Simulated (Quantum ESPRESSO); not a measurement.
# Complex bands of KZnF3 (cubic perovskite type) under compression and tension, part 2 of 4

Aim: the equilibrium lattice constant of KZnF3 (cubic perovskite type), and how gap and tunnelling decay along [001] change around it.

Quantum ESPRESSO 7.5; plane-wave DFT, PBE, GBRV ultrasoft pseudopotentials.

So far: Starting point; Self-consistent run, a = 3.93 Å.

### Step 3. Complex bands with pwcond.x, a = 3.93 Å

Level of this step: complex band structure by pwcond; plane-wave DFT, PBE, GBRV ultrasoft pseudopotentials (Quantum ESPRESSO).

ikind = 0 solves one period of the crystal for all kz, real and complex, at each energy and k across. ewind and epsproj trim the two-dimensional plane-wave basis; nz1 sets the subslabs.

a0.cbs.in

```
&inputcond
  outdir = './out'
  prefixl = 'a0.scf'
  band_file = 'a0.cbs'
  ikind = 0
  ewind = 4.0
  epsproj = 1e-05
  nz1 = 7
  energy0 = 9.45
  denergy = -0.35
/
3
  0.00000000 0.00000000 1.00000000
  0.50000000 0.00000000 1.00000000
  0.50000000 0.50000000 1.00000000
31
```

On the command line:

```
$ OMP_NUM_THREADS=1 mpirun -n 2 pwcond.x -in a0.cbs.in > a0.cbs.out
```

Log:

```text
[banner, memory and clock lines left out]
Program PWCOND v.7.5 starts

          URL

     ./out/a0.scf.save/

     IMPORTANT: XC functional enforced from input :
     Exchange-correlation= PBE
                           (   1   4   3   4   0   0   0)
     Any further DFT definition will be discarded
     Please, verify this is what you really want

     Reading collected, re-writing distributed wavefunctions

===== INPUT FILE containing the left lead =====

     GEOMETRY:

     lattice parameter (alat)  =       7.4266  a.u.
     the volume                =     409.6135 (a.u.)^3
     the cross section         =      55.1547 (a.u.)^2
     l of the unit cell        =       1.0000 (alat)
     number of atoms/cell      =            5
     number of atomic types    =            3

     crystal axes: (cart. coord. in units of alat)
               a(1) = (  1.0000  0.0000  0.0000 )
               a(2) = (  0.0000  1.0000  0.0000 )
               a(3) = (  0.0000  0.0000  1.0000 )

   Cartesian axes

     site n.     atom                  positions (alat units)
          1        K      tau(  1)=(  0.0000  0.0000  1.0000  )
          2        F      tau(  2)=(  0.5000  0.5000  1.0000  )
          3        Zn     tau(  3)=(  0.5000  0.5000  0.5000  )
          4        F      tau(  4)=(  0.5000  0.0000  0.5000  )
          5        F      tau(  5)=(  0.0000  0.5000  0.5000  )

     nr1s                      =           30
     nr2s                      =           30
     nr3s                      =           30
     nr1sx                     =           30
     nr2sx                     =           30
     nr3sx                     =           30
     nr1                       =           36
     nr2                       =           36
     nr3                       =           36
     nr1x                      =           36
     nr2x                      =           36
     nr3x                      =           36

 _______________________________
  Radii of nonlocal spheres:

     type       ibeta     ang. mom.          radius (alat units)
       K          1         0                    0.2727
       K          2         0                    0.2727
       K          3         1                    0.2727
       K          4         1                    0.2727
       K          5         2                    0.2727
       K          6         2                    0.2727
       F          1         0                    0.1901
       F          2         0                    0.1901
       F          3         1                    0.1901
       F          4         1                    0.1901
       Zn         1         0                    0.2451
       Zn         2         0                    0.2451
       Zn         3         1                    0.2451
       Zn         4         1                    0.2451
       Zn         5         2                    0.2451
       Zn         6         2                    0.2451
----- General information -----

----- Complex band structure calculation -----

     nrx                       =           30
     nry                       =           30
     nz1                       =            7

     energy0               =         9.4E+00
     denergy               =        -3.5E-01
     nenergy               =         31
     ecut2d                =         4.0E+01
     ewind                 =         4.0E+00
     epsproj               =         1.0E-05

     number of k_|| points=    3
                       cryst. coord.
        k(    1) = (   0.0000000   0.0000000), wk =   0.3333333
        k(    2) = (   0.5000000   0.0000000), wk =   0.3333333
        k(    3) = (   0.5000000   0.5000000), wk =   0.3333333
----- Information about left lead -----

     nocros                   =           26
     noins                    =           34
     norb                     =           86
     norbf                    =           86
     nrz                      =           30

      iorb      type   ibeta   ang. mom.   m       position (alat)
        1        1       1        0        1   taunew(   1)=(  0.0000  0.0000  0.0000)
        2        1       2        0        1   taunew(   2)=(  0.0000  0.0000  0.0000)
        3        1       3        1        1   taunew(   3)=(  0.0000  0.0000  0.0000)
        4        1       3        1        2   taunew(   4)=(  0.0000  0.0000  0.0000)
        5        1       3        1        3   taunew(   5)=(  0.0000  0.0000  0.0000)
        6        1       4        1        1   taunew(   6)=(  0.0000  0.0000  0.0000)
        7        1       4        1        2   taunew(   7)=(  0.0000  0.0000  0.0000)
        8        1       4        1        3   taunew(   8)=(  0.0000  0.0000  0.0000)
        9        1       5        2        1   taunew(   9)=(  0.0000  0.0000  0.0000)
       10        1       5        2        2   taunew(  10)=(  0.0000  0.0000  0.0000)
       11        1       5        2        3   taunew(  11)=(  0.0000  0.0000  0.0000)
       12        1       5        2        4   taunew(  12)=(  0.0000  0.0000  0.0000)
       13        1       5        2        5   taunew(  13)=(  0.0000  0.0000  0.0000)
       14        1       6        2        1   taunew(  14)=(  0.0000  0.0000  0.0000)
       15        1       6        2        2   taunew(  15)=(  0.0000  0.0000  0.0000)
       16        1       6        2        3   taunew(  16)=(  0.0000  0.0000  0.0000)
       17        1       6        2        4   taunew(  17)=(  0.0000  0.0000  0.0000)
       18        1       6        2        5   taunew(  18)=(  0.0000  0.0000  0.0000)
       19        2       1        0        1   taunew(  19)=(  0.5000  0.5000  0.0000)
       20        2       2        0        1   taunew(  20)=(  0.5000  0.5000  0.0000)
       21        2       3        1        1   taunew(  21)=(  0.5000  0.5000  0.0000)
       22        2       3        1        2   taunew(  22)=(  0.5000  0.5000  0.0000)
       23        2       3        1        3   taunew(  23)=(  0.5000  0.5000  0.0000)
       24        2       4        1        1   taunew(  24)=(  0.5000  0.5000  0.0000)
       25        2       4        1        2   taunew(  25)=(  0.5000  0.5000  0.0000)
       26        2       4        1        3   taunew(  26)=(  0.5000  0.5000  0.0000)
       27        3       1        0        1   taunew(  27)=(  0.5000  0.5000  0.5000)
       28        3       2        0        1   taunew(  28)=(  0.5000  0.5000  0.5000)
       29        3       3        1        1   taunew(  29)=(  0.5000  0.5000  0.5000)
       30        3       3        1        2   taunew(  30)=(  0.5000  0.5000  0.5000)
       31        3       3        1        3   taunew(  31)=(  0.5000  0.5000  0.5000)
       32        3       4        1        1   taunew(  32)=(  0.5000  0.5000  0.5000)
       33        3       4        1        2   taunew(  33)=(  0.5000  0.5000  0.5000)
       34        3       4        1        3   taunew(  34)=(  0.5000  0.5000  0.5000)
       35        3       5        2        1   taunew(  35)=(  0.5000  0.5000  0.5000)
       36        3       5        2        2   taunew(  36)=(  0.5000  0.5000  0.5000)
       37        3       5        2        3   taunew(  37)=(  0.5000  0.5000  0.5000)
       38        3       5        2        4   taunew(  38)=(  0.5000  0.5000  0.5000)
       39        3       5        2        5   taunew(  39)=(  0.5000  0.5000  0.5000)
       40        3       6        2        1   taunew(  40)=(  0.5000  0.5000  0.5000)
       41        3       6        2        2   taunew(  41)=(  0.5000  0.5000  0.5000)
       42        3       6        2        3   taunew(  42)=(  0.5000  0.5000  0.5000)
       43        3       6        2        4   taunew(  43)=(  0.5000  0.5000  0.5000)
       44        3       6        2        5   taunew(  44)=(  0.5000  0.5000  0.5000)
       45        2       1        0        1   taunew(  45)=(  0.5000  0.0000  0.5000)
       46        2       2        0        1   taunew(  46)=(  0.5000  0.0000  0.5000)
       47        2       3        1        1   taunew(  47)=(  0.5000  0.0000  0.5000)
       48        2       3        1        2   taunew(  48)=(  0.5000  0.0000  0.5000)
       49        2       3        1        3   taunew(  49)=(  0.5000  0.0000  0.5000)
       50        2       4        1        1   taunew(  50)=(  0.5000  0.0000  0.5000)
       51        2       4        1        2   taunew(  51)=(  0.5000  0.0000  0.5000)
       52        2       4        1        3   taunew(  52)=(  0.5000  0.0000  0.5000)
       53        2       1        0        1   taunew(  53)=(  0.0000  0.5000  0.5000)
       54        2       2        0        1   taunew(  54)=(  0.0000  0.5000  0.5000)
       55        2       3        1        1   taunew(  55)=(  0.0000  0.5000  0.5000)
       56        2       3        1        2   taunew(  56)=(  0.0000  0.5000  0.5000)
       57        2       3        1        3   taunew(  57)=(  0.0000  0.5000  0.5000)
       58        2       4        1        1   taunew(  58)=(  0.0000  0.5000  0.5000)
       59        2       4        1        2   taunew(  59)=(  0.0000  0.5000  0.5000)
       60        2       4        1        3   taunew(  60)=(  0.0000  0.5000  0.5000)
       61        1       1        0        1   taunew(  61)=(  0.0000  0.0000  1.0000)
       62        1       2        0        1   taunew(  62)=(  0.0000  0.0000  1.0000)
       63        1       3        1        1   taunew(  63)=(  0.0000  0.0000  1.0000)
       64        1       3        1        2   taunew(  64)=(  0.0000  0.0000  1.0000)
       65        1       3        1        3   taunew(  65)=(  0.0000  0.0000  1.0000)
       66        1       4        1        1   taunew(  66)=(  0.0000  0.0000  1.0000)
       67        1       4        1        2   taunew(  67)=(  0.0000  0.0000  1.0000)
       68        1       4        1        3   taunew(  68)=(  0.0000  0.0000  1.0000)
       69        1       5        2        1   taunew(  69)=(  0.0000  0.0000  1.0000)
       70        1       5        2        2   taunew(  70)=(  0.0000  0.0000  1.0000)
       71        1       5        2        3   taunew(  71)=(  0.0000  0.0000  1.0000)
       72        1       5        2        4   taunew(  72)=(  0.0000  0.0000  1.0000)
       73        1       5        2        5   taunew(  73)=(  0.0000  0.0000  1.0000)
       74        1       6        2        1   taunew(  74)=(  0.0000  0.0000  1.0000)
       75        1       6        2        2   taunew(  75)=(  0.0000  0.0000  1.0000)
       76        1       6        2        3   taunew(  76)=(  0.0000  0.0000  1.0000)
       77        1       6        2        4   taunew(  77)=(  0.0000  0.0000  1.0000)
       78        1       6        2        5   taunew(  78)=(  0.0000  0.0000  1.0000)
       79        2       1        0        1   taunew(  79)=(  0.5000  0.5000  1.0000)
       80        2       2        0        1   taunew(  80)=(  0.5000  0.5000  1.0000)
       81        2       3        1        1   taunew(  81)=(  0.5000  0.5000  1.0000)
       82        2       3        1        2   taunew(  82)=(  0.5000  0.5000  1.0000)
       83        2       3        1        3   taunew(  83)=(  0.5000  0.5000  1.0000)
       84        2       4        1        1   taunew(  84)=(  0.5000  0.5000  1.0000)
       85        2       4        1        2   taunew(  85)=(  0.5000  0.5000  1.0000)
       86        2       4        1        3   taunew(  86)=(  0.5000  0.5000  1.0000)
 ngper, shell number =          177          27
 ngper, n2d =          177         124
---  E-Ef =    9.4500000  k =    0.0000000   0.0000000
---  ie =          1  ik =          1
 Nchannels of the left tip =            0
 Right moving states:
   k1(2pi/a)   k2(2pi/a)   E-Ef (eV)
 Left moving states:
   k1(2pi/a)   k2(2pi/a)   E-Ef (eV)

---  E-Ef =    9.1000000  k =    0.0000000   0.0000000
---  ie =          2  ik =          1
 Nchannels of the left tip =            1
 Right moving states:
   k1(2pi/a)   k2(2pi/a)   E-Ef (eV)
   0.3311244  -0.0000000   9.1000000
 Left moving states:
   k1(2pi/a)   k2(2pi/a)   E-Ef (eV)
  -0.3311244  -0.0000000   9.1000000
[... further energies and points left out ...]
---  E-Ef =   -0.7000000  k =    0.5000000   0.5000000
---  ie =         30  ik =          3
 Nchannels of the left tip =            1
 Right moving states:
   k1(2pi/a)   k2(2pi/a)   E-Ef (eV)
   0.2969654  -0.0000000  -0.7000000
 Left moving states:
   k1(2pi/a)   k2(2pi/a)   E-Ef (eV)
  -0.2969654  -0.0000000  -0.7000000

---  E-Ef =   -1.0500000  k =    0.5000000   0.5000000
---  ie =         31  ik =          3
 Nchannels of the left tip =            1
 Right moving states:
   k1(2pi/a)   k2(2pi/a)   E-Ef (eV)
   0.2464893  -0.0000000  -1.0500000
 Left moving states:
   k1(2pi/a)   k2(2pi/a)   E-Ef (eV)
  -0.2464893  -0.0000000  -1.0500000

Note: The following floating-point exceptions are signalling: IEEE_UNDERFLOW_FLAG IEEE_DENORMAL
Note: The following floating-point exceptions are signalling: IEEE_UNDERFLOW_FLAG IEEE_DENORMAL
```

Elapsed: 1.8 min, on 2 MPI ranks of Intel Xeon Platinum 8259CL at 2.50GHz (Skylake/Cascade Lake), shared host; peak memory 0.17 GiB.

K across = (0, 0) in the cell's reciprocal vectors; values within 0.0025 1/Å of each other count once, columns are sorted by size at each energy, a dash where no further value was kept. The Im kz of the slowest decaying states by energy, zero at the highest filled level of the SCF mesh:

| energy (eV) | decay 1 (Å⁻¹) | decay 2 (Å⁻¹) | decay 3 (Å⁻¹) |
| --- | --- | --- | --- |
| -1.05 | 0.508 | 0.531 | 0.734 |
| -0.70 | 0.543 | 0.642 | 0.781 |
| -0.35 | 0.547 | 0.764 | 0.803 |
| 0.00 | 0.546 | 0.818 | 0.883 |
| 0.35 | 0.539 | 0.829 | 0.99 |
| 0.70 | 0.528 | 0.836 | 0.992 |
| 1.05 | 0.512 | 0.839 | 0.97 |
| 1.40 | 0.493 | 0.84 | 0.946 |
| 1.75 | 0.469 | 0.838 | 0.922 |
| 2.10 | 0.441 | 0.834 | 0.898 |
| 2.45 | 0.408 | 0.828 | 0.874 |
| 2.80 | 0.369 | 0.82 | 0.849 |
| 3.15 | 0.321 | 0.809 | 0.825 |
| 3.50 | 0.26 | 0.797 | 0.801 |
| 3.85 | 0.171 | 0.775 | 0.782 |
| 4.55 | 0.722 | 0.747 | 0.93 |
| 4.90 | 0.693 | 0.725 | 0.904 |
| 5.25 | 0.663 | 0.701 | 0.878 |
| 5.60 | 0.63 | 0.674 | 0.85 |
| 5.95 | 0.595 | 0.643 | 0.821 |
| 6.30 | 0.557 | 0.607 | 0.791 |
| 6.65 | 0.514 | 0.565 | 0.759 |
| 7.00 | 0.465 | 0.516 | 0.724 |
| 7.35 | 0.092 | 0.408 | 0.456 |
| 7.70 | 0.121 | 0.335 | 0.377 |
| 8.05 | 0.115 | 0.231 | 0.26 |
| 8.40 | 0.013 | 0.542 | 0.838 |
| 8.75 | 0.475 | 0.806 | 1.04 |
| 9.10 | 0.174 | 0.387 | 0.769 |
| 9.45 | 0.117 | 0.253 | 0.723 |

K across = (1/2, 0) in the cell's reciprocal vectors; values within 0.0025 1/Å of each other count once, columns are sorted by size at each energy, a dash where no further value was kept. The Im kz of the slowest decaying states by energy, zero at the highest filled level of the SCF mesh:

| energy (eV) | decay 1 (Å⁻¹) | decay 2 (Å⁻¹) | decay 3 (Å⁻¹) |
| --- | --- | --- | --- |
| -1.05 | 0.544 | 0.766 | 0.82 |
| -0.70 | 0.611 | 0.847 | 0.868 |
| -0.35 | 0.666 | 0.898 | 0.912 |
| 0.00 | 0.712 | 0.918 | 0.965 |
| 0.35 | 0.264 | 0.75 | 0.93 |
| 0.70 | 0.369 | 0.784 | 0.937 |
| 1.05 | 0.449 | 0.812 | 0.938 |
| 1.40 | 0.517 | 0.837 | 0.936 |
| 1.75 | 0.578 | 0.859 | 0.93 |
| 2.10 | 0.637 | 0.878 | 0.92 |
| 2.45 | 0.695 | 0.894 | 0.908 |
| 2.80 | 0.757 | 0.894 | 0.908 |
| 3.15 | 0.826 | 0.876 | 0.92 |
| 3.50 | 0.857 | 0.912 | 0.93 |
| 3.85 | 0.835 | 0.938 | 1.06 |
| 4.55 | 0.784 | 0.931 | 0.95 |
| 4.90 | 0.755 | 0.839 | 0.954 |
| 5.25 | 0.723 | 0.747 | 0.94 |
| 5.60 | 0.657 | 0.689 | 0.907 |
| 5.95 | 0.566 | 0.652 | 0.871 |
| 6.30 | 0.468 | 0.61 | 0.833 |
| 6.65 | 0.35 | 0.564 | 0.792 |
| 7.00 | 0.165 | 0.511 | 0.747 |
| 7.35 | 0.449 | 0.696 | 0.878 |
| 7.70 | 0.373 | 0.64 | 0.836 |
| 8.05 | 0.27 | 0.575 | 0.788 |
| 8.40 | 0.027 | 0.498 | 0.735 |
| 8.75 | 0.194 | 0.403 | 0.673 |
| 9.10 | 0.267 | 0.273 | 0.597 |
| 9.45 | 0.33 | 0.489 | 0.816 |

K across = (1/2, 1/2) in the cell's reciprocal vectors; values within 0.0025 1/Å of each other count once, columns are sorted by size at each energy, a dash where no further value was kept. The Im kz of the slowest decaying states by energy, zero at the highest filled level of the SCF mesh:

| energy (eV) | decay 1 (Å⁻¹) | decay 2 (Å⁻¹) | decay 3 (Å⁻¹) |
| --- | --- | --- | --- |
| -1.05 | 0.496 | 0.747 | 1.07 |
| -0.70 | 0.557 | 0.801 | 1.13 |
| -0.35 | 0.604 | 0.844 | 1.16 |
| 0.00 | 0.522 | 0.641 | 0.88 |
| 0.35 | 0.215 | 0.671 | 0.911 |
| 0.70 | 0.3 | 0.694 | 0.938 |
| 1.05 | 0.362 | 0.713 | 0.962 |
| 1.40 | 0.412 | 0.727 | 0.984 |
| 1.75 | 0.453 | 0.737 | 1.00 |
| 2.10 | 0.489 | 0.743 | 1.02 |
| 2.45 | 0.52 | 0.747 | 1.03 |
| 2.80 | 0.548 | 0.747 | 1.05 |
| 3.15 | 0.572 | 0.744 | 1.06 |
| 3.50 | 0.593 | 0.738 | 1.06 |
| 3.85 | 0.612 | 0.729 | 1.07 |
| 4.55 | 0.642 | 0.701 | 1.08 |
| 4.90 | 0.653 | 0.682 | 1.04 |
| 5.25 | 0.66 | 1.00 | 1.07 |
| 5.60 | 0.634 | 0.665 | 0.961 |
| 5.95 | 0.603 | 0.666 | 0.919 |
| 6.30 | 0.567 | 0.661 | 0.876 |
| 6.65 | 0.525 | 0.65 | 0.832 |
| 7.00 | 0.475 | 0.629 | 0.787 |
| 7.35 | 0.415 | 0.597 | 0.74 |
| 7.70 | 0.338 | 0.543 | 0.69 |
| 8.05 | 0.228 | 0.439 | 0.637 |
| 8.40 | 0.55 | 0.579 | 0.964 |
| 8.75 | 0.515 | 0.561 | 0.94 |
| 9.10 | 0.442 | 0.599 | 0.914 |
| 9.45 | 0.353 | 0.6 | 0.886 |

### Step 4. Self-consistent run, a = 4.055 Å

a1.scf.in

```
&control
  prefix = 'a1.scf'
  outdir = './out'
  pseudo_dir = './pseudo'
  calculation = 'scf'
  tprnfor = .true.
/
&system
  ibrav = 0
  nat = 5
  ntyp = 3
  ecutwfc = 40
  ecutrho = 200
  occupations = 'fixed'
  nbnd = 29
/
&electrons
  conv_thr = 1e-09
  mixing_beta = 0.6
  electron_maxstep = 120
/
ATOMIC_SPECIES
  K   39.0983  k_pbe_v1.4.uspp.F.UPF
  F   18.9984  f_pbe_v1.4.uspp.F.UPF
  Zn  65.3800  zn_pbe_v1.uspp.F.UPF
CELL_PARAMETERS angstrom
  4.05500000000000 0.00000000000000 0.00000000000000
  0.00000000000000 4.05500000000000 0.00000000000000
  0.00000000000000 0.00000000000000 4.05500000000000
ATOMIC_POSITIONS crystal
  K   0.000000000000 0.000000000000 0.000000000000
  F   0.500000000000 0.500000000000 0.000000000000
  Zn  0.500000000000 0.500000000000 0.500000000000
  F   0.500000000000 0.000000000000 0.500000000000
  F   0.000000000000 0.500000000000 0.500000000000
K_POINTS automatic
  6 6 6 0 0 0
```

On the command line:

```
$ OMP_NUM_THREADS=1 mpirun -n 2 pw.x -nk 2 -in a1.scf.in > a1.scf.out
```

Log:

```text
[banner, memory and clock lines left out]
Program PWSCF v.7.5 starts
[...]
Message from routine setup:
[...]
number of electrons       =        50.00
     number of Kohn-Sham states=           29
     kinetic-energy cutoff     =      40.0000  Ry
     charge density cutoff     =     200.0000  Ry
[...]
number of k points=    20
[...]
Dense  grid:    21559 G-vectors     FFT dimensions: (  36,  36,  36)
[...]
Starting wfcs are   33 randomized atomic wfcs
[...]
estimated scf accuracy    <       0.74281769 Ry
[...]
estimated scf accuracy    <       0.57830112 Ry
[...]
estimated scf accuracy    <       0.00789010 Ry
[...]
estimated scf accuracy    <       0.00374531 Ry
[...]
estimated scf accuracy    <       0.00055926 Ry
[...]
estimated scf accuracy    <       0.00008987 Ry
[...]
estimated scf accuracy    <       0.00000014 Ry
[...]
estimated scf accuracy    <       0.00000008 Ry
[...]
estimated scf accuracy    <       0.00000001 Ry
[...]
highest occupied, lowest unoccupied level (ev):     4.7454    8.5888
!    total energy              =    -664.84982090 Ry
     estimated scf accuracy    <          5.5E-11 Ry
[...]
one-electron contribution =    -551.90943707 Ry
     hartree contribution      =     298.56808613 Ry
     xc contribution           =     -79.70491421 Ry
     ewald contribution        =    -331.80355575 Ry
     convergence has been achieved in  10 iterations
[...]
Total force =     0.000000     Total SCF correction =     0.000000
[...]
```

The job ended after 11 s (2 MPI ranks; peak memory 0.22 GiB; 22 s of CPU time).

This step gave:

```
free energy                          : -9045.7426 eV
valence top, on the run's zero       : 4.745 eV
conduction bottom, on the run's zero : 8.589 eV
gap by band count                    : 3.843 eV
```

(Continued in part 3 of 4.)

[Logs are printed without paths, hosts, clocks, repeated set-up lines and the standing remarks that a program may print on its own settings, such as how far it seeks lower states.]

[Hosts, paths, dates, database ids (printed as entryN), source tags and the programs' standing remarks are cut or masked in the printed files.]

[Maps of the electrostatic potential energy from the unnamed code leave out the sawtooth potential of an applied field or a dipole correction, so their vacuum need not be flat; planar profiles and work functions include it.]
